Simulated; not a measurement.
# NO on Ir(110): change of the work function, part 2 of 5

Aim: the work function of Ir(110) at several coverages of NO (shortbridge site), and the dipole that each adsorbate carries.

Plane-wave DFT, PBE, built-in PAW (the session's first sound run).

So far, work function, upper face (eV): step 2 (the clean slab) 4.93.

## Step 3: Adsorbate added, k-mesh 4×6×1, coverage 0.25 ML

System of this step: NO/Ir(110). The cell holds 22 atoms: 20 Ir, 1 N and 1 O. Its edges and angles: a = 7.680 Å, b = 5.431 Å, c = 26.116 Å, α = 90.0°, β = 90.0°, γ = 90.0°. Vacuum lies along c.

The clean slab as it ended is repeated in the plane and the adsorbate is set on one face; the cell's size fixes the coverage, and the k-mesh shrinks with it to keep the sampling density about even. Adsorbate and upper layers relax, since the dipole depends on the height.

The input, input.yaml:

```yaml
crystal:
  lattice:
    - [7.68, 0.0, 0.0]
    - [0.0, 5.4305800796, 0.0]
    - [0.0, 0.0, 26.1158166621]
  atoms:
    - { symbol: Ir, position: [0.0, 0.0, 0.3446187464] }
    - { symbol: Ir, position: [0.25, 0.25, 0.3966042936] }
    - { symbol: Ir, position: [0.0, 0.0, 0.4463991599] }
    - { symbol: Ir, position: [0.25, 0.25, 0.5039991881] }
    - { symbol: Ir, position: [0.0, 0.0, 0.5478506092] }
    - { symbol: Ir, position: [0.0, 0.5, 0.3446187464] }
    - { symbol: Ir, position: [0.25, 0.75, 0.3966042936] }
    - { symbol: Ir, position: [0.0, 0.5, 0.4463991599] }
    - { symbol: Ir, position: [0.25, 0.75, 0.5039991881] }
    - { symbol: Ir, position: [0.0, 0.5, 0.5478506092] }
    - { symbol: Ir, position: [0.5, 0.0, 0.3446187464] }
    - { symbol: Ir, position: [0.75, 0.25, 0.3966042936] }
    - { symbol: Ir, position: [0.5, 0.0, 0.4463991599] }
    - { symbol: Ir, position: [0.75, 0.25, 0.5039991881] }
    - { symbol: Ir, position: [0.5, 0.0, 0.5478506092] }
    - { symbol: Ir, position: [0.5, 0.5, 0.3446187464] }
    - { symbol: Ir, position: [0.75, 0.75, 0.3966042936] }
    - { symbol: Ir, position: [0.5, 0.5, 0.4463991599] }
    - { symbol: Ir, position: [0.75, 0.75, 0.5039991881] }
    - { symbol: Ir, position: [0.5, 0.5, 0.5478506092] }
    - { symbol: "N", position: [0.0, 0.25, 0.6101979068] }
    - { symbol: O, position: [0.0, 0.25, 0.6553812536] }
kpoints:
  mp_grid: { grid: [4, 6, 1] }
hamiltonian:
  xc: pbe
scf:
  occupations: { method: fermi_dirac, width: 0.1 }
  convergence: { dr2_threshold: 1.0e-08 }
efield:
  axis: 3
  dipole_correction: true
  ramp_position: 0.97
  ramp_width: 0.06
relax:
  f_tol: 0.02
  max_steps: 60
  constraints: [{ sites: [0, 1, 5, 6, 10, 11, 15, 16] }]
output:
  bader: true
  dos: { projected: true, e_range: [-8, 4] }
  write_potential: true
  write_density: true
  volumetric_format: npy
  elf: true
```

Run with:

```
dft run input.yaml --threads 4 --pin off --max-ram 12288MiB --backend cpu --events-out ev --progress --plain --runs-dir out
```

Numbers of over 12 decimals in the logs are rounded to 6 here.

Output:

```text
[...]
Crystal: 22 atoms, lattice volume = 1089.209 Å³
Basis set: ecut = 420 eV, 21265 PW (Γ), exchange–correlation on 108×80×360 points (8 copies of the dense FFT grid, shifted against one another)
Bands: 211, of which v1, the nominal top of the filled ones, is band 176 counted from 1 (175 counted from 0)
Symmetry: 4 space group operations
[...]
k-points: 12 of 24
[...]
SCF iter   1: F=—  HF=-239641.461293 eV  |F-HF|=—  |Δ(HF+E_count)|=         —  Δρ=7.83e-3  dr2=3.69e0  ethr=1.77e-3  p=-0.137 e·Å  D=-2.28e-2 V/Å  ΔV_dip=0.60 eV  dr2_dipole=1.13e0  V_vac-E_F(+/−)=5.31/4.71 eV  ⟨swp⟩=9.2  Hψ=11506  notcnv=0  defer=36
[...]
SCF iter  11: F=-239641.401446 eV  HF=-239641.401446 eV  |F-HF|=1.14e-7  |Δ(HF+E_count)|=   2.75e-8  Δρ=3.68e-7  dr2=2.12e-9  ethr=2.85e-12  p=-0.098 e·Å  D=-1.63e-2 V/Å  ΔV_dip=0.43 eV  dr2_dipole=6.24e-11  V_vac-E_F(+/−)=5.37/4.94 eV  ⟨swp⟩=16.8  Hψ=18538  notcnv=0
SCF 1 converged in 11 iterations: F = -239641.401446 eV  dr2 = 2.12e-9
[...]
relax step   1: F+E_penalty+E_count = -239641.40144635 eV  Δ(F+E_penalty+E_count) = +0.000e0 eV  max|allowed force component| = 2.263e0 eV/Å  Δτ_max = 0.0000 Å  (11 SCF iters, accepted)
[...]
SCF iter  10: F=-239641.643316 eV  HF=-239641.643316 eV  |F-HF|=9.53e-8  |Δ(HF+E_count)|=   4.96e-7  Δρ=5.93e-7  dr2=9.49e-9  ethr=1.00e-12  p=-0.124 e·Å  D=-2.07e-2 V/Å  ΔV_dip=0.54 eV  dr2_dipole=2.42e-10  V_vac-E_F(+/−)=5.51/4.97 eV  ⟨swp⟩=15.9  Hψ=18888  notcnv=0
SCF 2 converged in 10 iterations: F = -239641.643316 eV  dr2 = 9.49e-9
[...]
relax step   2: F+E_penalty+E_count = -239641.64331610 eV  Δ(F+E_penalty+E_count) = -2.419e-1 eV  max|allowed force component| = 1.817e0 eV/Å  Δτ_max = 0.1852 Å  (10 SCF iters, accepted)
[...]
SCF iter  10: F=-239641.730137 eV  HF=-239641.730137 eV  |F-HF|=9.44e-8  |Δ(HF+E_count)|=   9.07e-8  Δρ=5.85e-7  dr2=3.93e-9  ethr=2.85e-12  p=-0.143 e·Å  D=-2.37e-2 V/Å  ΔV_dip=0.62 eV  dr2_dipole=2.81e-11  V_vac-E_F(+/−)=5.58/4.96 eV  ⟨swp⟩=16.6  Hψ=18214  notcnv=0
SCF 3 converged in 10 iterations: F = -239641.730137 eV  dr2 = 3.93e-9
relax step   3: F+E_penalty+E_count = -239641.73013663 eV  Δ(F+E_penalty+E_count) = -8.682e-2 eV  max|allowed force component| = 9.089e-1 eV/Å  Δτ_max = 0.1980 Å  (10 SCF iters, accepted)
[...]
relax step   4: F+E_penalty+E_count = -239641.74454758 eV  Δ(F+E_penalty+E_count) = -1.441e-2 eV  max|allowed force component| = 1.122e0 eV/Å  Δτ_max = 0.0402 Å  (8 SCF iters, accepted)
[...]
relax step   5: F+E_penalty+E_count = -239641.75467647 eV  Δ(F+E_penalty+E_count) = -1.013e-2 eV  max|allowed force component| = 4.223e-2 eV/Å  Δτ_max = 0.0199 Å  (8 SCF iters, accepted)
[...]
relax step   6: F+E_penalty+E_count = -239641.75188380 eV  Δ(F+E_penalty+E_count) = +2.793e-3 eV  max|allowed force component| = 1.277e-1 eV/Å  Δτ_max = 0.0182 Å  (8 SCF iters, rejected (line search))
SCF iter   1: F=—  HF=-239641.755602 eV  |F-HF|=—  |Δ(HF+E_count)|=         —  Δρ=6.17e-4  dr2=3.51e-3  ethr=9.89e-6  p=-0.146 e·Å  D=-2.43e-2 V/Å  ΔV_dip=0.64 eV  dr2_dipole=2.19e-4  V_vac-E_F(+/−)=5.60/4.96 eV  ⟨swp⟩=2.8  Hψ=4553  notcnv=0  defer=68
[...]
SCF iter   8: F=-239641.754995 eV  HF=-239641.754995 eV  |F-HF|=5.03e-8  |Δ(HF+E_count)|=   1.27e-7  Δρ=4.45e-7  dr2=4.70e-9  ethr=2.85e-12  p=-0.148 e·Å  D=-2.45e-2 V/Å  ΔV_dip=0.64 eV  dr2_dipole=2.16e-10  V_vac-E_F(+/−)=5.60/4.96 eV  ⟨swp⟩=13.2  Hψ=18091  notcnv=0
SCF 7 converged in 8 iterations: F = -239641.754995 eV  dr2 = 4.70e-9
relax step   7: F+E_penalty+E_count = -239641.75499497 eV  Δ(F+E_penalty+E_count) = -3.185e-4 eV  max|allowed force component| = 4.423e-3 eV/Å  Δτ_max = 0.0041 Å  (8 SCF iters, accepted)
NSCF: frozen V_eff on 12 k-points
[...]
SCF converged after 8 iterations
Free energy (F): -239641.754995 eV
[...]
Internal energy: -239640.807310 eV  (E = F + TS)
E sigma→0 (E₀):  -239641.281153 eV
Entropy (-TS):   -0.947685 eV (-43.077 meV/atom)
Fermi energy:    2.946517 eV
Dipole field:    D = -0.024505 V/Å  (p = -0.147501 e·Å, saw-weighted, corrected)
Work function:   Φ+ = 5.6009 eV   Φ− = 4.9609 eV
[...]
--- Forces (eV/Å), atoms counted from 1 ---
  atom   1  Ir     0.00000000     0.03385038     1.12992289
  atom   2  Ir    -0.16262041     0.00000000    -1.20622012
  atom   3  Ir     0.00000000    -0.00106391    -0.00191229
  atom   4  Ir     0.00134050     0.00000000     0.00008057
  atom   5  Ir     0.00000000     0.00016878     0.00129974
  atom   6  Ir     0.00000000    -0.03385038     1.12992289
  atom   7  Ir    -0.10377608     0.00000000    -1.13651741
  atom   8  Ir    -0.00000000     0.00106391    -0.00191229
  atom   9  Ir     0.00442280     0.00000000    -0.00234526
  atom  10  Ir    -0.00000000    -0.00016878     0.00129974
  atom  11  Ir     0.00000000     0.02338400     1.21711892
  atom  12  Ir     0.16262041     0.00000000    -1.20622012
  atom  13  Ir     0.00000000     0.00269128    -0.00133274
  atom  14  Ir    -0.00134050     0.00000000     0.00008057
  atom  15  Ir    -0.00000000    -0.00382546     0.00076200
  atom  16  Ir     0.00000000    -0.02338400     1.21711892
  atom  17  Ir     0.10377608     0.00000000    -1.13651741
  atom  18  Ir    -0.00000000    -0.00269128    -0.00133274
  atom  19  Ir    -0.00442280     0.00000000    -0.00234526
  atom  20  Ir     0.00000000     0.00382546     0.00076200
  atom  21  N     -0.00000000     0.00000000    -0.00020512
  atom  22  O     -0.00000000     0.00000000    -0.00155720
  max |Σ_I F_I| component: 4.97e-5 eV/Å
--- Band table (eV; the first three rows and the last of 12) ---
  k-point 0: bands = [... 172 lower, 3.0806, 3.1421, 3.1733, 3.1984, 3.4327, 3.5665, 3.6113, 3.6277, ... 31 higher]
  k-point 1: bands = [... 172 lower, 2.8962, 2.9584, 3.0257, 3.0927, 3.1589, 3.1598, 3.1893, 3.2706, ... 31 higher]
  k-point 2: bands = [... 172 lower, 2.5528, 2.5918, 2.6049, 2.7057, 2.9107, 2.9336, 2.9430, 3.0114, ... 31 higher]
  k-point 11: bands = [... 172 lower, 2.5787, 2.5847, 2.7560, 2.7780, 2.8510, 2.8740, 2.9158, 2.9242, ... 31 higher]
--- Relaxed structure (7 steps of the walk, 6 accepted, 0 SCFs on fresh bases) ---
  F+E_penalty+E_count = -239641.75499497 eV   max|allowed force component| = 4.423e-3 eV/Å
  atoms:
    - { symbol: Ir, position: [0.0, 0.0, 0.3446187464] }
    - { symbol: Ir, position: [0.25, 0.25, 0.396604] }
    - { symbol: Ir, position: [5.452903292565675e-19, 0.000644751, 0.447362] }
    - { symbol: Ir, position: [0.252690, 0.25, 0.502265] }
    - { symbol: Ir, position: [2.2461825727789922e-18, -0.000368847, 0.551817] }
    - { symbol: Ir, position: [0.0, 0.5, 0.3446187464] }
    - { symbol: Ir, position: [0.25, 0.750000, 0.396604] }
    - { symbol: Ir, position: [5.452903292565662e-19, 0.499355, 0.447362] }
    - { symbol: Ir, position: [0.247989, 0.750000, 0.504272] }
    - { symbol: Ir, position: [2.246182572778989e-18, 0.500369, 0.551817] }
    - { symbol: Ir, position: [0.5, 0.0, 0.3446187464] }
    - { symbol: Ir, position: [0.75, 0.25, 0.396604] }
    - { symbol: Ir, position: [0.5, -0.000661324, 0.446609] }
    - { symbol: Ir, position: [0.747310, 0.25, 0.502265] }
    - { symbol: Ir, position: [0.5, 0.000538082, 0.547836] }
    - { symbol: Ir, position: [0.5, 0.5, 0.3446187464] }
    - { symbol: Ir, position: [0.75, 0.750000, 0.396604] }
    - { symbol: Ir, position: [0.5, 0.500661, 0.446609] }
    - { symbol: Ir, position: [0.752011, 0.750000, 0.504272] }
    - { symbol: Ir, position: [0.5, 0.499462, 0.547836] }
    - { symbol: N, position: [-2.0319836146200486e-18, 0.25, 0.606610] }
    - { symbol: O, position: [-1.6040370633285208e-18, 0.25, 0.652549] }
--- Bader charges: 22 sites ---
  site symbol  charge [e]  shift [e]
     0     Ir     -0.0647     0.0001
     1     Ir      0.0521     0.0001
     2     Ir      0.0005     0.0000
     3     Ir      0.0364     0.0002
     4     Ir      0.2077     0.0003
     5     Ir     -0.0647     0.0001
     6     Ir      0.0413     0.0001
     7     Ir      0.0005     0.0000
     8     Ir     -0.0041     0.0001
     9     Ir      0.2077     0.0003
    10     Ir     -0.0637     0.0001
    11     Ir      0.0521     0.0001
    12     Ir      0.0500     0.0002
    13     Ir      0.0364     0.0002
    14     Ir     -0.0337     0.0004
    15     Ir     -0.0637     0.0001
    16     Ir      0.0413     0.0001
    17     Ir      0.0501     0.0002
    18     Ir     -0.0042     0.0001
    19     Ir     -0.0337     0.0004
    20      N     -0.0850     0.0003
    21      O     -0.3586     0.0010
  estimated error of the sums over rays = 7.4e-4 e
```

The job ended after 10 min (4 threads of Arm Neoverse V2, shared host; peak memory 5.6 GiB; 41 min of CPU time).

This run has no spin polarisation although its electron count is odd.

Step by step:

| step | energy less that of the first step (eV) | largest force component (eV/Å) |
| --- | --- | --- |
| 1 | 0.0000 | 2.2628 |
| 2 | -0.2419 | 1.8173 |
| 3 | -0.3287 | 0.9089 |
| 4 | -0.3431 | 1.1218 |
| 5 | -0.3532 | 0.0422 |
| 6 | -0.3504 | 0.1277 |
| 7 | -0.3535 | 0.0044 |

Relaxation step 6 was tried and not accepted.

The run keeps the 4 symmetry operations that it works with, so distortions that break them were not tested.

The atoms that moved most (Å):

| atom | dx | dy | dz | length |
| --- | --- | --- | --- | --- |
| Ir10 | 0.000 | 0.002 | 0.104 | 0.104 |
| Ir5 | 0.000 | -0.002 | 0.104 | 0.104 |
| N21 | 0.000 | 0.000 | -0.094 | 0.094 |
| O22 | 0.000 | 0.000 | -0.074 | 0.074 |
| Ir4 | 0.021 | 0.000 | -0.045 | 0.050 |
| Ir14 | -0.021 | 0.000 | -0.045 | 0.050 |
| Ir3 | 0.000 | 0.004 | 0.025 | 0.025 |
| Ir8 | 0.000 | -0.004 | 0.025 | 0.025 |

Final coordinates:

```
Ir N O
1.0
     7.68000    0.00000    0.00000
     0.00000    5.43058    0.00000
     0.00000    0.00000   26.11582
Ir N O
20 1 1
Direct
  0.00000 0.00000 0.34462
  0.25000 0.25000 0.39660
  0.00000 0.00064 0.44736
  0.25269 0.25000 0.50227
  0.00000 0.99963 0.55182
  0.00000 0.50000 0.34462
  0.25000 0.75000 0.39660
  0.00000 0.49936 0.44736
  0.24799 0.75000 0.50427
  0.00000 0.50037 0.55182
  0.50000 0.00000 0.34462
  0.75000 0.25000 0.39660
  0.50000 0.99934 0.44661
  0.74731 0.25000 0.50227
  0.50000 0.00054 0.54784
  0.50000 0.50000 0.34462
  0.75000 0.75000 0.39660
  0.50000 0.50066 0.44661
  0.75201 0.75000 0.50427
  0.50000 0.49946 0.54784
  0.00000 0.25000 0.60661
  0.00000 0.25000 0.65255
```

Numbers from this step:

- energy at zero smearing: -239641.2812 eV
- work function, upper face: 5.601 eV
- work function, lower face: 4.961 eV
- dipole along the normal: -0.1475 e·Å
- step between the vacuum levels: 0.6400 eV

Running mean over 1.358 Å of the planar mean; the ramp of the sawtooth is left out. The electron's electrostatic potential energy less the Fermi level by z:

| z (Å) | electron's electrostatic potential energy less the Fermi level (eV) |
| --- | --- |
| 3.5 | 4.96 |
| 4.0 | 4.96 |
| 4.5 | 4.96 |
| 5.0 | 4.96 |
| 5.5 | 4.95 |
| 6.0 | 4.93 |
| 6.5 | 4.86 |
| 7.0 | 4.58 |
| 7.5 | 3.48 |
| 8.0 | -0.358 |
| 8.5 | -6.51 |
| 9.0 | -11.2 |
| 9.5 | -12.7 |
| 10.0 | -13.2 |
| 10.5 | -13.7 |
| 11.0 | -14.0 |
| 11.5 | -13.5 |
| 12.0 | -12.5 |
| 12.5 | -12.2 |
| 13.0 | -13.3 |
| 13.5 | -14.7 |
| 14.0 | -14.3 |
| 14.5 | -11.1 |
| 15.0 | -5.44 |
| 15.5 | -0.103 |
| 16.0 | 2.55 |
| 16.5 | 3.35 |
| 17.0 | 3.97 |
| 17.5 | 4.59 |
| 18.0 | 5.28 |
| 18.5 | 5.56 |
| 19.0 | 5.60 |
| 19.5 | 5.60 |
| 20.0 | 5.60 |
| 20.5 | 5.60 |
| 21.0 | 5.60 |
| 21.5 | 5.60 |
| 22.0 | 5.60 |
| 22.5 | 5.60 |
| 23.0 | 5.60 |

The density of states has structure finer than the step of the table below, so its rows give means over 0.5 eV, whole bins alone (the curve runs from -8 to 1.98 eV). Peaks (eV: height): -4.57: 42.2, -4.45: 38.8, -3.43: 38.1, -3.13: 45.3, -2.92: 40.7, -2.71: 40.7, -0.75: 36.4.

The density of states by energy, zero at the Fermi level; means over each step:

| energy (eV) | density of states (states/eV a cell) |
| --- | --- |
| -7.5 | 9.95 |
| -7.0 | 16.4 |
| -6.5 | 16.9 |
| -6.0 | 20.8 |
| -5.5 | 21.0 |
| -5.0 | 19.1 |
| -4.5 | 27.7 |
| -4.0 | 23.6 |
| -3.5 | 30.1 |
| -3.0 | 31.3 |
| -2.5 | 25.3 |
| -2.0 | 23.9 |
| -1.5 | 26.4 |
| -1.0 | 24.8 |
| -0.5 | 27.8 |
| 0.0 | 28.1 |
| 0.5 | 27.2 |
| 1.0 | 22.4 |
| 1.5 | 11.3 |

Projected DOS per atom over height of the atomic layer and energy from the Fermi level. Layers: Ir4 Ir4 Ir4 Ir4 Ir4 N O from below.

Ten even steps from '_' (0.03 states/eV) to '@' (2.09 states/eV), each cell a mean:
```
........::++--
::--::----....
++****++==____
%%++++++**____
%%**==++**__..
%%++==**##..::
##======++__..
%%==++==**__::
@@--==--**__::
++------**__--
@@**++**##__..
%%##%%**##__..
++++++++**____
++**==++**____
**%%++##**__..
::==--====____
::++==**==____
::++**++::____
..==##==..____
..==**==......
__::::::..@@##
__........**--
```
Columns: height of the atomic layer (Å) from 9 to 17.0 (not evenly spaced); rows upwards: energy from the Fermi level (eV) from -7.96 to 1.95.

Electrostatic potential energy in the cb plane at fractional x = 0.000, with atoms of Ir and N and O within 0.2 Å of it. With pseudopotentials it is smooth inside the atoms' cores, unlike the true potential.

Ten even steps from '0' (-68 eV) to '9' (9 eV), each cell a mean:
```
99861003787300268840014899999999999999999999
99985346898633589874347999999999999999999999
99998888999888899998789999999999999999999999
99999889999988999998899999999999999999999999
99987668999766789986568999999999999999999999
99973115897411378862125899999999999999999999
99851002786200158840003899999999999999999999
99861003787300268851004899999999999999999999
99985346898633589974346778878999999999999999
99998888999887899998787313434899999999999999
99999889999988999998887201213799999999999999
99987668999766789986567546656999999999999999
99973115897411379862125889999999999999999999
99851002786200158840003899999999999999999999
```
Columns run along c (16.0 Å, from fractional 0.27 to 0.89 of the cell; values clipped at the 3rd and 97th percentile), rows up along b (5.4 Å). Atoms in or near the plane, at fractional coordinates: Ir at (0.34, 0.00), Ir at (0.45, 0.00), Ir at (0.55, 0.00), Ir at (0.34, 0.50), Ir at (0.45, 0.50), Ir at (0.55, 0.50), N at (0.61, 0.25), O at (0.65, 0.25).

Valence density in the cb plane at fractional x = 0.000, with atoms of Ir and N and O within 0.2 Å of it. It is the smooth field of the valence electrons, not physical close to the nuclei.

Values in e/Å³, 8 rows by 16 columns, each cell a mean:
```
5.2 2.1 1.4 5.7 0.8 2.7 4.7 0.2 0.0 0.0 0.0 0.0 0.0 0.0 0.0 0.0
0.7 0.4 0.3 0.7 0.3 0.5 0.6 0.1 0.0 0.0 0.0 0.0 0.0 0.0 0.0 0.0
1.4 0.6 0.5 1.4 0.3 0.7 1.2 0.1 0.0 0.0 0.0 0.0 0.0 0.0 0.0 0.0
6.7 2.8 1.8 7.2 1.0 3.6 6.0 0.3 0.0 0.0 0.0 0.0 0.0 0.0 0.0 0.0
5.2 2.1 1.4 5.7 0.8 2.8 4.6 0.7 0.5 0.2 0.0 0.0 0.0 0.0 0.0 0.0
0.7 0.4 0.3 0.7 0.3 0.4 0.9 2.8 4.2 1.5 0.0 0.0 0.0 0.0 0.0 0.0
1.4 0.6 0.5 1.5 0.3 0.8 1.4 2.2 2.9 1.0 0.0 0.0 0.0 0.0 0.0 0.0
6.7 2.8 1.8 7.3 1.0 3.7 5.9 0.5 0.2 0.1 0.0 0.0 0.0 0.0 0.0 0.0
```
Columns run along c (16.0 Å, from fractional 0.32 to 0.94 of the cell), rows up along b (5.4 Å). Atoms in or near the plane, at fractional coordinates: Ir at (0.34, 0.00), Ir at (0.45, 0.00), Ir at (0.55, 0.00), Ir at (0.34, 0.50), Ir at (0.45, 0.50), Ir at (0.55, 0.50), N at (0.61, 0.25), O at (0.65, 0.25).

ELF in the cb plane at fractional x = 0.000, with atoms of Ir and N and O within 0.2 Å of it. It is the smooth field of the valence electrons, not physical close to the nuclei.

Ten even steps from '0' (0.00) to '9' (0.88), each cell a mean:
```
11257676333676743347676320001100000000000000
12345664223466533225654321000000000000000000
12344332212333322223333331000000000000000000
12344432212333322233444431000000000000000000
12344443222344322223443331000000000000000000
12247775333677643236775321000000000000000000
11257466433755743357466320012210000000000000
11247676433676743367674341257631000000000000
12345664322466532335654885699851000000000000
13344332212333321223326857779962000000000000
23444432212333321123326616748962000000000000
12344443222344322223435986799962000000000000
11247775333677633347764563489841000000000000
11257466433755743367465321135420000000000000
```
Columns run along c (16.0 Å, from fractional 0.27 to 0.89 of the cell), rows up along b (5.4 Å). Atoms in or near the plane, at fractional coordinates: Ir at (0.34, 0.00), Ir at (0.45, 0.00), Ir at (0.55, 0.00), Ir at (0.34, 0.50), Ir at (0.45, 0.50), Ir at (0.55, 0.50), N at (0.61, 0.25), O at (0.65, 0.25).

The relaxation took 7 steps and lowered the energy by 0.35 eV; the largest force on the free atoms ends at 0.0044 eV/Å.

By hand: a sheet of dipoles makes a step −p/(ε₀A) in the electron's potential. With e/ε₀ = 180.95 V·Å, p = -0.1475 e·Å and A = 41.71 Å², that is −180.95 × (-0.1475) / 41.71 = +0.640 eV, and the two vacuum levels of the run differ by +0.640 eV.

The covered face has 5.60 eV, +0.67 eV against the clean one; the bare back face has moved by +0.10 eV, a measure of how thin the slab is.

[end of part 2 of 5]

[Logs are printed without paths, hosts, clocks, repeated set-up lines and the standing remarks that a program may print on its own settings, such as how far it seeks lower states.]

[Hosts, paths, dates, database ids (printed as entryN), source tags and the programs' standing remarks are cut or masked in the printed files.]

[Maps of the electrostatic potential energy from the program leave out the sawtooth potential of an applied field or a dipole correction, so their vacuum need not be flat; planar profiles and work functions include it.]

[The density of states shown here was stored with 400 of the rows of the run's finer table, so its peaks can read low, often by over a quarter, or be missed, and its means over a window can be off by a tenth or more.]
